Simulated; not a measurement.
**The silicene monolayer between two gates**

Aim: charge, voltage and capacitance of the silicene monolayer in a field-effect set-up.

Program: an electronic-structure code. Level of theory: plane-wave DFT, PBE-D3(BJ), built-in PAW. Results are calculated unless marked as measured.

### 1. The starting structure

The cell holds 2 atoms: 2 Si. Its edges and angles: a = 3.870 Å, b = 3.870 Å, c = 31.950 Å, α = 90.0°, β = 90.0°, γ = 120.0°. Vacuum lies along c.

### 2. Relaxing the slab

The starting cell is a guess, so the in-plane lattice and the atoms are relaxed first, with the slab cut off from its images along the normal.

input.yaml

```yaml
crystal:
  lattice:
    - [3.87, 0.0, 0.0]
    - [-1.935, 3.3515183126, 0.0]
    - [0.0, 0.0, 31.9500000018]
  atoms:
    - { symbol: Si, position: [0.6666666667, 0.3333333333, 0.4929577465] }
    - { symbol: Si, position: [0.3333333333, 0.6666666667, 0.5070422535] }
  periodic: [true, true, false]
kpoints:
  mp_grid: { grid: [12, 12, 1] }
hamiltonian:
  xc: pbe
  dispersion: d3bj
scf:
  occupations: { method: fermi_dirac, width: 0.05 }
  convergence: { dr2_threshold: 1.0e-09 }
relax:
  f_tol: 0.004
  max_steps: 90
  cell: {}
output:
  write_potential: true
  write_density: true
  volumetric_format: npy
```

Command:

```
dft run input.yaml --threads 4 --pin off --max-ram 8192MiB --backend cpu --events-out ev --progress --plain --runs-dir out
```

Numbers of over 12 decimals in the logs are rounded to 6 here.

Output:

```text
Warning: relax.cell: scf.convergence.dr2_threshold = 1e-9 eV is looser than the 1.83145990293e-10 eV advised for a relaxation that steers and ends on the stress (1e-10 eV for each atom of the cell: 2, times the square of relax.cell.stress_2d_tol = 0.05 N/m over 10.4 Å (the atoms' height at the walk's start and 5 Å past either face), 4.785e-2 GPa, over a crystal's default 0.05). What an SCF threshold leaves in a stress goes as its square root, and in the free energy as the threshold itself, and one threshold admits the most on a small cell: [figures from the program's tests cut] Set scf.convergence.dr2_threshold to 1.83145990293e-10 eV or tighter. [rest of the remark cut]
Engine: dft, x86_64-unknown-linux-gnu
Pseudopotentials: kind: paw
Pseudopotential: Si, paw, valence charge 4, recommended cutoff 420 eV (normal), Si.paw
Functional definition: PBE
  parameter kappa = 0.804
  parameter beta = 0.066725
  exchange = pbe_x(kappa = kappa, mu = beta*pi^2/3)
  correlation = pbe_c(beta = beta)
Crystal: 2 atoms, lattice volume = 414.404 Å³
Basis set: ecut = 420 eV, 8159 PW (Γ), exchange–correlation on 54×54×432 points (8 copies of the dense FFT grid, shifted against one another)
Bands: 8, of which v1, the nominal top of the filled ones, is band 4 counted from 1 (3 counted from 0)
Symmetry: 12 space group operations
Space group: P-3m1 (ITA 164), of the structure as read, at distance tolerance 7.5e-5 Å
k-points: 19 of 144
Non-local potential: Si, projectors of the file, l = 0: 2, l = 1: 2, l = 2: 2
PAW form: soft (Blöchl's): semilocal exchange-correlation on the pseudo side does not see the compensation charge
PAW one-centre angular grid: Si, 110 points (default); XC on 64 Gauss nodes
Initial density: superposition of atomic densities (neutral atoms: chi_scale 0, normalization atom), corrected by the library's trained network
Initial wavefunctions: pseudopotential atomic-orbital guess
Functional: x = pbe(κ = 0.804, μ = 0.219515), c = pbe(β = 0.066725)
SCF iter   1: F=—  HF=-1270.712346 eV  |F-HF|=—  |Δ(HF+E_count)|=         —  Δρ=5.60e-4  dr2=1.87e-3  ethr=1.77e-3  ⟨swp⟩=11.7  Hψ=2131  notcnv=0
preconditioner: auto → LDOS  [metal: Δε(μ)=0.000 eV  Ē_g=8.391 eV  σ=0.050 eV  W_gap=0.00  n_scr=14 (ndim 8)  ℏωp=5.2 eV  f_vac=0.827  D(μ)=0.28/eV (n_scr^D=2)  β→1.0]
SCF iter   2: F=—  HF=-1270.716993 eV  |F-HF|=—  |Δ(HF+E_count)|=   4.65e-3  Δρ=1.15e-4  dr2=5.91e-5  ethr=2.33e-5  ⟨swp⟩=4.1  Hψ=545  notcnv=0
SCF iter   3: F=—  HF=-1270.716999 eV  |F-HF|=—  |Δ(HF+E_count)|=   6.21e-6  Δρ=1.41e-5  dr2=9.77e-7  ethr=7.39e-7  ⟨swp⟩=2.8  Hψ=265  notcnv=0
SCF iter   4: F=—  HF=-1270.717015 eV  |F-HF|=—  |Δ(HF+E_count)|=   1.60e-5  Δρ=4.74e-6  dr2=1.19e-7  ethr=1.22e-8  ⟨swp⟩=3.3  Hψ=292  notcnv=0
SCF iter   5: F=—  HF=-1270.717015 eV  |F-HF|=—  |Δ(HF+E_count)|=   1.27e-7  Δρ=6.74e-7  dr2=1.59e-9  ethr=1.49e-9  ⟨swp⟩=2.9  Hψ=244  notcnv=0
SCF iter   6: F=-1270.717015 eV  HF=-1270.717015 eV  |F-HF|=1.02e-9  |Δ(HF+E_count)|=   1.97e-8  Δρ=6.92e-8  dr2=2.25e-11  ethr=1.25e-11  ⟨swp⟩=12.2  Hψ=1126  notcnv=0
SCF 1 converged in 6 iterations: F = -1270.717015 eV  dr2 = 2.25e-11
  greatest PAW one-centre occupation: 0.650 electrons in one spin orbital (limit 2), on the Si atom at site 1 (counted from 0), in its partial waves of l = 0
relax step   1: F+E_penalty+E_count = -1270.71701496 eV  Δ(F+E_penalty+E_count) = +0.000e0 eV  max|allowed force component| = 6.422e-4 eV/Å  Δτ_max = 0.0000 Å  P = -0.512 N/m  Ω = 414.404 Å³  fix = [c, alpha, beta]  reactions: c -0.000 N/m  (6 SCF iters, accepted)
Crystal: 2 atoms, lattice volume = 411.780 Å³
Basis set: ecut = 420 eV, 8099 PW (Γ), exchange–correlation on 54×54×432 points (8 copies of the dense FFT grid, shifted against one another)
Initial density: handed on by an earlier stage of this run
Initial wavefunctions: those handed on with the density
iter 1 solved again at ethr=4.16e-6 eV; its pass at ethr=3.10e-3 eV (dr2=3.33e-4 eV) is discarded
SCF iter   1: F=—  HF=-1270.719105 eV  |F-HF|=—  |Δ(HF+E_count)|=         —  Δρ=1.93e-4  dr2=3.53e-4  ethr=4.16e-6  ⟨swp⟩=3.3  Hψ=1733  notcnv=0
preconditioner: auto → LDOS  [insulator: Δε(μ)=0.559 eV  Ē_g=8.430 eV  σ=0.050 eV  W_gap=0.50  n_scr=14 (ndim 8)  ℏωp=5.2 eV  f_vac=0.813  D(μ)=0.28/eV (n_scr^D=2)  ε∞_Penn≈1.4  β→1.0]
SCF iter   2: F=—  HF=-1270.718968 eV  |F-HF|=—  |Δ(HF+E_count)|=   1.36e-4  Δρ=9.64e-5  dr2=7.15e-5  ethr=4.16e-6  ⟨swp⟩=2.1  Hψ=250  notcnv=0
SCF iter   3: F=—  HF=-1270.718944 eV  |F-HF|=—  |Δ(HF+E_count)|=   2.45e-5  Δρ=6.15e-6  dr2=2.25e-7  ethr=8.93e-7  ⟨swp⟩=2.7  Hψ=261  notcnv=0
SCF iter   4: F=—  HF=-1270.718958 eV  |F-HF|=—  |Δ(HF+E_count)|=   1.40e-5  Δρ=8.93e-7  dr2=2.70e-9  ethr=2.81e-9  ⟨swp⟩=3.3  Hψ=299  notcnv=0
SCF iter   5: F=-1270.718958 eV  HF=-1270.718958 eV  |F-HF|=2.40e-9  |Δ(HF+E_count)|=   4.16e-8  Δρ=1.97e-7  dr2=9.74e-11  ethr=1.25e-11  ⟨swp⟩=12.0  Hψ=1069  notcnv=0
SCF 2 converged in 5 iterations: F = -1270.718958 eV  dr2 = 9.74e-11
  greatest PAW one-centre occupation: 0.651 electrons in one spin orbital (limit 2), on the Si atom at site 1 (counted from 0), in its partial waves of l = 0
relax step   2: F+E_penalty+E_count = -1270.71895806 eV  Δ(F+E_penalty+E_count) = -1.943e-3 eV  max|allowed force component| = 4.359e-3 eV/Å  Δτ_max = 0.0051 Å  P = -0.221 N/m  Ω = 411.780 Å³  energy of the carried Pulay correction = +3.812e-5 eV  fix = [c, alpha, beta]  reactions: c -0.000 N/m  (5 SCF iters, accepted)
Crystal: 2 atoms, lattice volume = 409.654 Å³
Basis set: ecut = 420 eV, 7967 PW (Γ), exchange–correlation on 54×54×432 points (8 copies of the dense FFT grid, shifted against one another)
iter 1 solved again at ethr=3.09e-6 eV; its pass at ethr=3.10e-3 eV (dr2=2.48e-4 eV) is discarded
SCF iter   1: F=—  HF=-1270.719573 eV  |F-HF|=—  |Δ(HF+E_count)|=         —  Δρ=1.63e-4  dr2=2.58e-4  ethr=3.09e-6  ⟨swp⟩=3.5  Hψ=1751  notcnv=0
preconditioner: auto → LDOS  [insulator: Δε(μ)=0.561 eV  Ē_g=8.439 eV  σ=0.050 eV  W_gap=0.50  n_scr=14 (ndim 8)  ℏωp=5.2 eV  f_vac=0.813  D(μ)=0.28/eV (n_scr^D=2)  ε∞_Penn≈1.4  β→1.0]
SCF iter   2: F=—  HF=-1270.719473 eV  |F-HF|=—  |Δ(HF+E_count)|=   9.99e-5  Δρ=8.22e-5  dr2=5.19e-5  ethr=3.09e-6  ⟨swp⟩=2.2  Hψ=248  notcnv=0
SCF iter   3: F=—  HF=-1270.719459 eV  |F-HF|=—  |Δ(HF+E_count)|=   1.44e-5  Δρ=5.82e-6  dr2=1.86e-7  ethr=6.49e-7  ⟨swp⟩=2.7  Hψ=263  notcnv=0
SCF iter   4: F=—  HF=-1270.719474 eV  |F-HF|=—  |Δ(HF+E_count)|=   1.55e-5  Δρ=8.09e-7  dr2=1.36e-9  ethr=2.32e-9  ⟨swp⟩=3.3  Hψ=298  notcnv=0
SCF iter   5: F=-1270.719474 eV  HF=-1270.719474 eV  |F-HF|=2.38e-9  |Δ(HF+E_count)|=   3.43e-8  Δρ=2.06e-7  dr2=1.25e-10  ethr=1.25e-11  ⟨swp⟩=11.3  Hψ=986  notcnv=0
SCF 3 converged in 5 iterations: F = -1270.719474 eV  dr2 = 1.25e-10
  greatest PAW one-centre occupation: 0.652 electrons in one spin orbital (limit 2), on the Si atom at site 1 (counted from 0), in its partial waves of l = 0
relax step   3: F+E_penalty+E_count = -1270.71947416 eV  Δ(F+E_penalty+E_count) = -5.161e-4 eV  max|allowed force component| = 1.566e-3 eV/Å  Δτ_max = 0.0058 Å  P = +0.004 N/m  Ω = 409.654 Å³  energy of the carried Pulay correction = +6.918e-5 eV  fix = [c, alpha, beta]  reactions: c +0.000 N/m  (5 SCF iters, accepted)
Initial wavefunctions: pseudopotential atomic-orbital guess (no wavefunctions were taken with the density)
iter 1 solved again at ethr=5.76e-7 eV; its pass at ethr=3.10e-3 eV (dr2=4.61e-5 eV) is discarded
SCF iter   1: F=—  HF=-1270.719400 eV  |F-HF|=—  |Δ(HF+E_count)|=         —  Δρ=2.54e-6  dr2=2.84e-9  ethr=5.76e-7  ⟨swp⟩=4.7  Hψ=2750  notcnv=0
eigensolver tolerance schedule: the retry pair's looser diagonalisation over-reported the residual by 16236.94 of it (diagonalisation noise at an unbounded share of the residual, at the tolerance the schedule requests for it); recorded, not acted on — ethr = c·dr2/N_el stays at c = 1.0e-1
preconditioner: auto → LDOS  [insulator: Δε(μ)=0.561 eV  Ē_g=8.431 eV  σ=0.050 eV  W_gap=0.50  n_scr=14 (ndim 8)  ℏωp=5.2 eV  f_vac=0.814  D(μ)=0.28/eV (n_scr^D=2)  ε∞_Penn≈1.4  β→1.0]
SCF iter   2: F=—  HF=-1270.719411 eV  |F-HF|=—  |Δ(HF+E_count)|=   1.11e-5  Δρ=5.77e-7  dr2=9.94e-10  ethr=1.25e-11  ⟨swp⟩=15.5  Hψ=1743  notcnv=0
SCF iter   3: F=-1270.719411 eV  HF=-1270.719411 eV  |F-HF|=2.08e-10  |Δ(HF+E_count)|=  6.96e-10  Δρ=1.76e-7  dr2=4.63e-11  ethr=1.24e-11  ⟨swp⟩=7.8  Hψ=911  notcnv=0
SCF 4 converged in 3 iterations: F = -1270.719411 eV  dr2 = 4.63e-11
relax step   4: F+E_penalty+E_count = -1270.71941117 eV  Δ(F+E_penalty+E_count) = +6.299e-5 eV  max|allowed force component| = 1.588e-3 eV/Å  Δτ_max = 0.0000 Å  P = +0.003 N/m  Ω = 409.654 Å³  fix = [c, alpha, beta]  reactions: c +0.000 N/m  stress off target by 2.93e-3 N/m on what of the cell is left free  SCF on the basis re-selected at this cell (its energy is not comparable with the rows above)  (3 SCF iters)
basis re-selected at this cell: Δ(F+E_penalty+E_count) = +6.299e-5 eV, ΔP = -0.001 N/m vs the last step (what re-selecting the basis moved, of the pressure what is left beyond the Pulay correction that the steps carried, after the strain that the cell walked since its last selection, with what the two solves' SCF thresholds leave and, on support functions, any second-order correction that the steps lacked; it is no m [...]
SCF converged after 3 iterations
Free energy (F): -1270.719411 eV
Harris-Foulkes:  -1270.719411 eV  (|F-HF|=2.08e-10)
Internal energy: -1270.717481 eV  (E = F + TS)
E sigma→0 (E₀):  -1270.718446 eV
Entropy (-TS):   -0.001930 eV (-0.965 meV/atom)
Fermi energy:    -4.590182 eV
--- Per-component energies (eV) ---
  E_band       = -76.179908
  E_kinetic    = 77.955566
  E_local      = -3320.289284  (includes V_loc(G=0)·N_el)
  E_nonlocal   = 52.457738
  E_hartree    = 1604.715832
  E_xc         = -108.629152
  E_vxc        = -91.002404  (∫ρ·V_xc dr)
  E_paw        = -1025.356004  (= ΣΔE_a)
  E_vpaw       = -4.733186  (= ΣTr[D̂ρ^β])
  E_aug_tail   = 0.000013  (compensation charges beyond the density's cutoff)
  E_ewald      = 1448.808892
  E_disp       = -0.381082  (pairwise vdW)
  E_smearing   = -0.001930  (= −TS)
  E_closure    = -0.000000  (closes the sum)
  Σ components = -1270.719411   (vs F -1270.719411, Δ=0.00e0)
--- Forces (eV/Å), atoms counted from 1 ---
  atom   1  Si    -0.00000000     0.00000000    -0.00158773
  atom   2  Si     0.00000000    -0.00000000     0.00158773
  max |Σ_I F_I| component: 9.25e-18 eV/Å
--- 2D stress c σ (N/m, compression-positive) ---
        0.002930       0.000000      -0.000000
       -0.000000       0.002930      -0.000000
       -0.000000      -0.000000       0.000000
  P = ½ c Tr σ = 0.0029 N/m
--- Band table (eV; the first three rows and the last of 19) ---
  k-point 0: bands = ["-15.7036", "-7.7922", "-5.7868", "-5.7868", "-2.5516", "-2.0661", "-1.5564", "-1.5564"]
  k-point 1: bands = ["-15.6217", "-7.7345", "-6.3937", "-5.9336", "-2.1779", "-2.0101", "-1.4542", "-1.2525"]
  k-point 2: bands = ["-15.3776", "-7.8719", "-7.2439", "-6.2699", "-2.4059", "-1.8816", "-0.4514", "-0.3563"]
  k-point 18: bands = ["-12.4104", "-12.4104", "-9.0625", "-4.5902", "-4.5902", "-0.5997", "1.1305", "1.6197"]
  the weakly bound empty levels are not read free of the cell's end (no_gap_told)
--- Relaxed structure (3 steps of the walk, 3 accepted, 1 SCFs on fresh bases) ---
  F+E_penalty+E_count = -1270.71941117 eV   max|allowed force component| = 1.588e-3 eV/Å   (the final SCF, on the basis selected at the relaxed cell)
  cell:  # Å, volume = 409.6536 Å³
    - [3.847757, 0, 0]
    - [-1.923879, 3.332255, 0]
    - [0, 0, 31.9500000018]
  atoms:
    - { symbol: Si, position: [0.666667, 0.333333, 0.492615] }
    - { symbol: Si, position: [0.333333, 0.666667, 0.507385] }
```

It took 5.1 s on 4 threads of Intel Xeon Platinum 8488C (Sapphire Rapids), shared host; peak memory 0.68 GiB.

Step by step:

```
step  energy less that of the first step (eV)  largest force component (eV/Å)  volume (Å³)
   1                                   0.0000                          0.0006       414.40
   2                                  -0.0019                          0.0044       411.78
   3                                  -0.0025                          0.0016       409.65
  4*                                  -0.0024                          0.0016       409.65
```

Relaxation steps marked * repeat the geometry before them on a plane-wave basis chosen anew for their cell, so energy and pressure can jump there.

The run keeps the 12 symmetry operations that it works with, so distortions that break them were not tested.

```
cell as run  before  after  change
      a (Å)   3.870  3.848  -0.6 %
      b (Å)   3.870  3.848  -0.6 %
```

The atoms that moved most (Å, along periodic axes as changes of fractional coordinates times the final cell, across vacuum about the mean position):

| atom | dx | dy | dz | length |
| --- | --- | --- | --- | --- |
| Si1 | 0.000 | 0.000 | -0.011 | 0.011 |
| Si2 | 0.000 | 0.000 | 0.011 | 0.011 |

Final coordinates:

```xyz
2
Lattice="3.8478 0.0000 0.0000 -1.9239 3.3323 0.0000 0.0000 0.0000 31.9500" Properties=species:S:1:pos:R:3
Si    1.9239    1.1108   15.7390
Si    0.0000    2.2215   16.2110
```

Numbers from this step:

| Item | Value |
| --- | --- |
| energy at zero smearing | -1270.7184 eV |

The lattice constant a goes from 3.870 to 3.848 Å.

(Part 1 of 4 ends here.)

[Logs are printed without paths, hosts, clocks, repeated set-up lines and the standing remarks that a program may print on its own settings, such as how far it seeks lower states.]

[Hosts, paths, dates, database ids (printed as entryN), source tags and the programs' standing remarks are cut or masked in the printed files.]

[Maps of the electrostatic potential energy from the program leave out the sawtooth potential of an applied field or a dipole correction, so their vacuum need not be flat; planar profiles and work functions include it.]
